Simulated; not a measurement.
# GaN (F-43m): O_N, q = 0, part 2 of 2

Aim: the structure, spin and electronic states of O_N in GaN (F-43m) with charge 0. The model is a cell of 54 host atoms with 1 N taken out and 1 O put in.

Plane-wave PAW DFT, r2SCAN; relaxation and single points of a defect supercell.

So far: Set-up; Relaxation, r2SCAN.

## 3. Single point on the relaxed structure

Level of this step: plane-wave PAW DFT, r2SCAN; single point of a neutral defect supercell on the structure relaxed with r2SCAN; PAW set soft_1.

This run also reports how far each state near the gap is spread, and the spin density at the nuclei.

Contents of q0_M1.point/input.yaml:

```yaml
crystal:
  checkpoint: "../q0_M1.relax.run"
  host: checkpoint
basis:
  ecutwfc: 500
  xc_grid: 2
hamiltonian:
  xc: r2scan
  pseudopotentials: { kind: paw, paw: { folder: soft_1 } }
kpoints:
  mp_grid: { grid: [2, 2, 2], shift: [0.5, 0.5, 0.5] }
magnetization:
  spin_polarized: true
  initial_magnetization: 1
  spin_locking: { lock_magnetization: hard }
scf:
  occupations: { method: fixed }
  max_iter: 80
output:
  forces: true
  eigenvalues: true
  charged_corrections:
    epsilon: 6.0
    static_epsilon: 10.56
    defect_position: [0.416667, 0.416667, 0.416667]
  eigenstates: { localisation: true }
  populations: true
  efg: {}
checkpoint:
  read: "../q0_M1.relax.run"
  write: "../q0_M1.point.run"
  compress: false
  write_wavefunctions: false
  write_every: 100000
```

Command:

```sh
$ dft run input.yaml --threads 4 --pin off --max-ram 15073MiB --backend cpu --events-out ev --progress --plain --runs-dir out
```

Numbers of over 12 decimals in the logs are rounded to 6 here.

The log of the run:

```text
[...]
crystal.checkpoint: the structure is that of <dir>, a `relax` run, at its step 5: its result, under r2scan at a charge of 0 e; 54 atoms read, 0 with a starting moment; crystal.structure_sha256 for this input is
[...]
Crystal: 54 atoms, lattice volume = 614.353 Å³
Basis set: ecut = 500 eV, 15593 PW (Γ), exchange–correlation on 144×144×144 points (8 copies of the dense FFT grid, shifted against one another)
Bands: 298, of which v1, the nominal top of the filled ones, is band 244 counted from 1 (243 counted from 0)
Symmetry: 1 space group operations
[...]
k-points: 4 of 8 (time reversal used)
[...]
Stability of the state it starts from, as read at its close in the collinear treatment: not read, because the mixer in use, unlike msr1, does not test its closes by its own steps (another_mixer); its run was given moments
Starting moments: Σ|m| = 1 μB on 54 of 54 sites; this step starts from the density that it was given
[...]
SCF iter   1: F=—  HF=-112943.724243 eV  |F-HF|=—  |Δ(HF+E_count)|=         —  Δρ=7.13e-7 (↑7.04e-7 ↓7.13e-7)  dr2=7.06e-9  dr2_τ=4.26e-11  dr2_m=2.00e-12  M=1.000 μB ∫|m|=1.091 μB  β_m=1.20  ethr=9.27e-12  ⟨swp⟩=3.0  Hψ=5882  notcnv=0
[...]
SCF iter   2: F=-112943.724243 eV  HF=-112943.724243 eV  |F-HF|=1.23e-8  |Δ(HF+E_count)|=   1.25e-8  Δρ=5.77e-7 (↑5.77e-7 ↓5.74e-7)  dr2=4.71e-9  dr2_τ=2.53e-11  dr2_m=2.12e-13  M=1.000 μB ∫|m|=1.091 μB  ethr=1.45e-12  ⟨swp⟩=2.0  Hψ=4364  notcnv=0
SCF 1 converged in 2 iterations: F = -112943.724243 eV  dr2 = 4.71e-9
[...]
this state was not tested for a lower state beside it, because the mixer in use, unlike msr1, does not test its closes by its own steps (another_mixer; see scf.mixing.algorithm and scf.lower_state_search)
SCF converged after 2 iterations
Magnetization: 1.0000 μB (244.0000 up, 243.0000 down)
Absolute magnetization: 1.0541 μB (∫|ρ↑−ρ↓|, with the PAW one-centre terms)
[...]
Per-site moments (μB) at R_I (Å): [(0.00121503, 0.802724), (0.011698, 0.803031), (0.00327887, 0.802912), [... 51 left out ...]
Free energy (F): -112943.724243 eV
[...]
Internal energy: -112943.724243 eV  (E = F + TS)
E sigma→0 (E₀):  -112943.724243 eV
Fermi energy:    12.538304 (↑ 12.964229, ↓ 9.350416) eV
[...]
--- Forces (eV/Å), atoms counted from 1 ---
  atom   1  Ga     0.00012196     0.00049693     0.00059125
  atom   2  N     -0.00048899     0.00002764    -0.00078222
  [... 9 atoms left out ...]
  atom  12  N     -0.00011325    -0.00129919     0.00040194
  [... 11 atoms left out ...]
  atom  24  N     -0.00098361     0.00026038     0.00041184
  [... 2 atoms left out ...]
  atom  27  Ga    -0.00084684    -0.00227766    -0.00204342
  atom  28  O     -0.00087216    -0.00256345    -0.00198465
  atom  29  Ga     0.00142756     0.00078438    -0.00069301
  atom  30  N      0.00058179     0.00015677     0.00068420
  [... 2 atoms left out ...]
  atom  33  Ga     0.00158202    -0.00176740    -0.00076538
  atom  34  N     -0.00105742     0.00011989    -0.00078490
  [... 10 atoms left out ...]
  atom  45  Ga    -0.00048721     0.00054003    -0.00081586
  atom  46  N     -0.00011320    -0.00074726    -0.00008427
  [... 8 atoms left out ...]
  max |Σ_I F_I| component: 4.18e-3 eV/Å
--- PAW observables at the nuclei: V_zz in 10²¹ V/m², potentials from the cell's mean, atoms counted from 1 ---
  [... 22 lines on atoms farther from the defect left out ...]
  atom  12  N  V_zz =    +0.369990   η = 0.4369   by run symmetry: allowed
            electrostatic potential = -517.891810 V   contact ρ = 1412.726648 e/Å³   contact ρ_s (e/Å³): all electrons +0.639288, valence +0.638963
  [... 22 lines on atoms farther from the defect left out ...]
  atom  24  N  V_zz =    +0.369849   η = 0.4319   by run symmetry: allowed
[...]
atom  27  Ga V_zz =   +10.169045   η = 0.0008   by run symmetry: allowed
[...]
atom  28  O  V_zz =    +0.036586   η = 0.0825   by run symmetry: allowed
[...]
atom  29  Ga V_zz =   +10.215514   η = 0.0066   by run symmetry: allowed
[...]
atom  30  N  V_zz =    +0.511651   η = 0.2987   by run symmetry: allowed
[...]
atom  33  Ga V_zz =   +10.214687   η = 0.0056   by run symmetry: allowed
[...]
atom  34  N  V_zz =    +0.511783   η = 0.3001   by run symmetry: allowed
[...]
atom  45  Ga V_zz =   +10.218893   η = 0.0060   by run symmetry: allowed
[...]
atom  46  N  V_zz =    +0.511260   η = 0.3015   by run symmetry: allowed
[...]
--- Band table (eV; the first three rows and the last of 8) ---
[...]
[... further k-points left out ...]
--- Löwdin populations: 54 sites ---
  site symbol       q [e]    m [muB]
     0     Ga     12.1713     0.0085
     1      N      5.8066     0.0127
  [... 9 atoms left out ...]
    11      N      5.8067     0.0264
  [... 11 atoms left out ...]
    23      N      5.8067     0.0264
  [... 2 atoms left out ...]
    26     Ga     12.1481     0.0549
    27      O      6.6747     0.0439
    28     Ga     12.1464     0.0509
    29      N      5.8067     0.0255
  [... 2 atoms left out ...]
    32     Ga     12.1465     0.0509
    33      N      5.8067     0.0255
  [... 10 atoms left out ...]
    44     Ga     12.1464     0.0508
    45      N      5.8067     0.0255
  [... 8 atoms left out ...]
  spilling = 0.001662 (of n_electrons = 487.000000)
```

It took 93 s on 4 threads of Intel Xeon Platinum 8375C at 2.90GHz (Ice Lake), shared host; peak memory 4.8 GiB.

From eigenstates.tsv, first k-point; energies on the run's zero. The participation number counts the atoms that a state is spread over, of 54; bands count from 0.

| spin | band | energy (eV) | occupation | participation | largest share on | share |
| --- | --- | --- | --- | --- | --- | --- |
| down | 237 | 8.643 | 1.00 | 30.6 | N54 | 0.06 |
| down | 238 | 8.677 | 1.00 | 32.8 | N12 | 0.04 |
| down | 239 | 8.892 | 1.00 | 35.0 | N2 | 0.04 |
| down | 240 | 8.892 | 1.00 | 35.0 | N2 | 0.04 |
| down | 241 | 9.350 | 1.00 | 32.6 | N42 | 0.04 |
| down | 242 | 9.350 | 1.00 | 32.6 | N6 | 0.04 |
| down | 243 | 12.112 | 0.00 | 49.6 | O28 | 0.04 |
| down | 244 | 13.609 | 0.00 | 29.1 | O28 | 0.09 |
| down | 245 | 13.993 | 0.00 | 51.3 | Ga27 | 0.04 |
| down | 246 | 14.110 | 0.00 | 50.6 | Ga3 | 0.03 |
| down | 247 | 14.110 | 0.00 | 50.6 | Ga19 | 0.03 |
| up | 238 | 8.642 | 1.00 | 32.9 | N12 | 0.04 |
| up | 239 | 8.858 | 1.00 | 35.0 | N2 | 0.04 |
| up | 240 | 8.858 | 1.00 | 35.0 | N2 | 0.04 |
| up | 241 | 9.317 | 1.00 | 32.4 | N18 | 0.04 |
| up | 242 | 9.317 | 1.00 | 32.4 | N18 | 0.04 |
| up | 243 | 12.010 | 1.00 | 47.2 | O28 | 0.05 |
| up | 244 | 13.482 | 0.00 | 29.5 | O28 | 0.09 |
| up | 245 | 13.933 | 0.00 | 50.7 | Ga27 | 0.04 |
| up | 246 | 14.049 | 0.00 | 50.7 | Ga45 | 0.03 |
| up | 247 | 14.049 | 0.00 | 50.7 | Ga19 | 0.03 |
| up | 248 | 14.307 | 0.00 | 50.2 | Ga53 | 0.04 |

Löwdin populations of the atoms near the centre, and their excess over far atoms of the same element, which can also hold differences between inequivalent host sites (the log counts sites from 0):

| atom | distance from the centre (Å) | electrons | excess |
| --- | --- | --- | --- |
| O28 | 0.00 | 6.675 | - |
| Ga29 | 2.01 | 12.146 | -0.026 |
| Ga45 | 2.01 | 12.146 | -0.026 |
| Ga33 | 2.01 | 12.146 | -0.026 |
| Ga27 | 2.01 | 12.148 | -0.025 |
| N30 | 3.17 | 5.807 | -0.001 |
| N24 | 3.18 | 5.807 | -0.001 |
| N12 | 3.18 | 5.807 | -0.001 |

The atoms' spheres hold 0.55 of the 1 μB, none over 0.04 μB.

Contact couplings A = (2/3) μ0 ge μB gN μN ρs / (2S h), for each element's most abundant magnetic isotope:

| atom | isotope | distance from the centre (Å) | contact spin density (e/Å³) | A (MHz) |
| --- | --- | --- | --- | --- |
| Ga27 | 69Ga | 2.01 | 2.77 | 441.9 |
| Ga33 | 69Ga | 2.01 | 2.48 | 395.8 |
| Ga29 | 69Ga | 2.01 | 2.48 | 395.7 |
| Ga45 | 69Ga | 2.01 | 2.48 | 395.1 |
| O28 | 17O | 0.00 | 3.17 | -284.7 |
| Ga25 | 69Ga | 4.90 | 1.08 | 172.9 |
| Ga21 | 69Ga | 4.90 | 1.08 | 172.8 |
| Ga9 | 69Ga | 4.90 | 1.08 | 172.8 |
| Ga19 | 69Ga | 4.90 | 0.878 | 140.0 |
| Ga7 | 69Ga | 4.90 | 0.878 | 140.0 |

## 4. Results

```yaml
charge: 0
total_moment: 1.00 μB, locked in the input
energy_gained_in_the_first_finished_relaxation_of_this_state_as_set_up: 1.41 eV, from the randomly displaced start
largest_displacement_from_the_ideal_sites: 0.06 Å
neighbours_of_o28: Ga 2.01, Ga 2.01, Ga 2.01, Ga 2.01, N 3.18, N 3.18, N 3.18, N 3.18, N 3.18, N 3.18, N 3.18, N 3.18, N 3.18, N 3.18 Å
move_of_o28_off_its_site: 0.00 Å
states_at_the_filling_edge: highest filled above lowest empty
```

**Reading.** At charge 0 the cell relaxes by 1.41 eV from its start (a figure that depends in part on that start) in its first finished relaxation; after the last one (r2SCAN) atoms stand up to 0.06 Å from the ideal sites. The energy fell by 1.405 eV from the randomly displaced start; against the sites as typed, Ga45 ends farthest off, by 0.06 Å, once the mean shift is taken out. Under r2SCAN at a 2×2×2 shifted mesh, the highest filled level lies above the lowest empty one, over k-points or spin channels, which fixed occupations don't describe. Under r2SCAN the spin or a carrier reads as spread out; as far as it is, those hyperfine couplings shrink as the cell grows and aren't those of a centre alone. Keep in mind: r2SCAN makes the gap too small and tends to spread out bound carriers.

[Logs are printed without paths, hosts, clocks, repeated set-up lines and the standing remarks that a program may print on its own settings, such as how far it seeks lower states.]

[Hosts, paths, dates, database ids (printed as entryN), source tags and the programs' standing remarks are cut or masked in the printed files.]

[A defect's name tells the site on which it was built; relaxed atoms can leave that site.]

[For some hosts the program warned that the k-mesh of the response run may be too coarse for force constants and the static dielectric constant; such warnings are not shown here.]
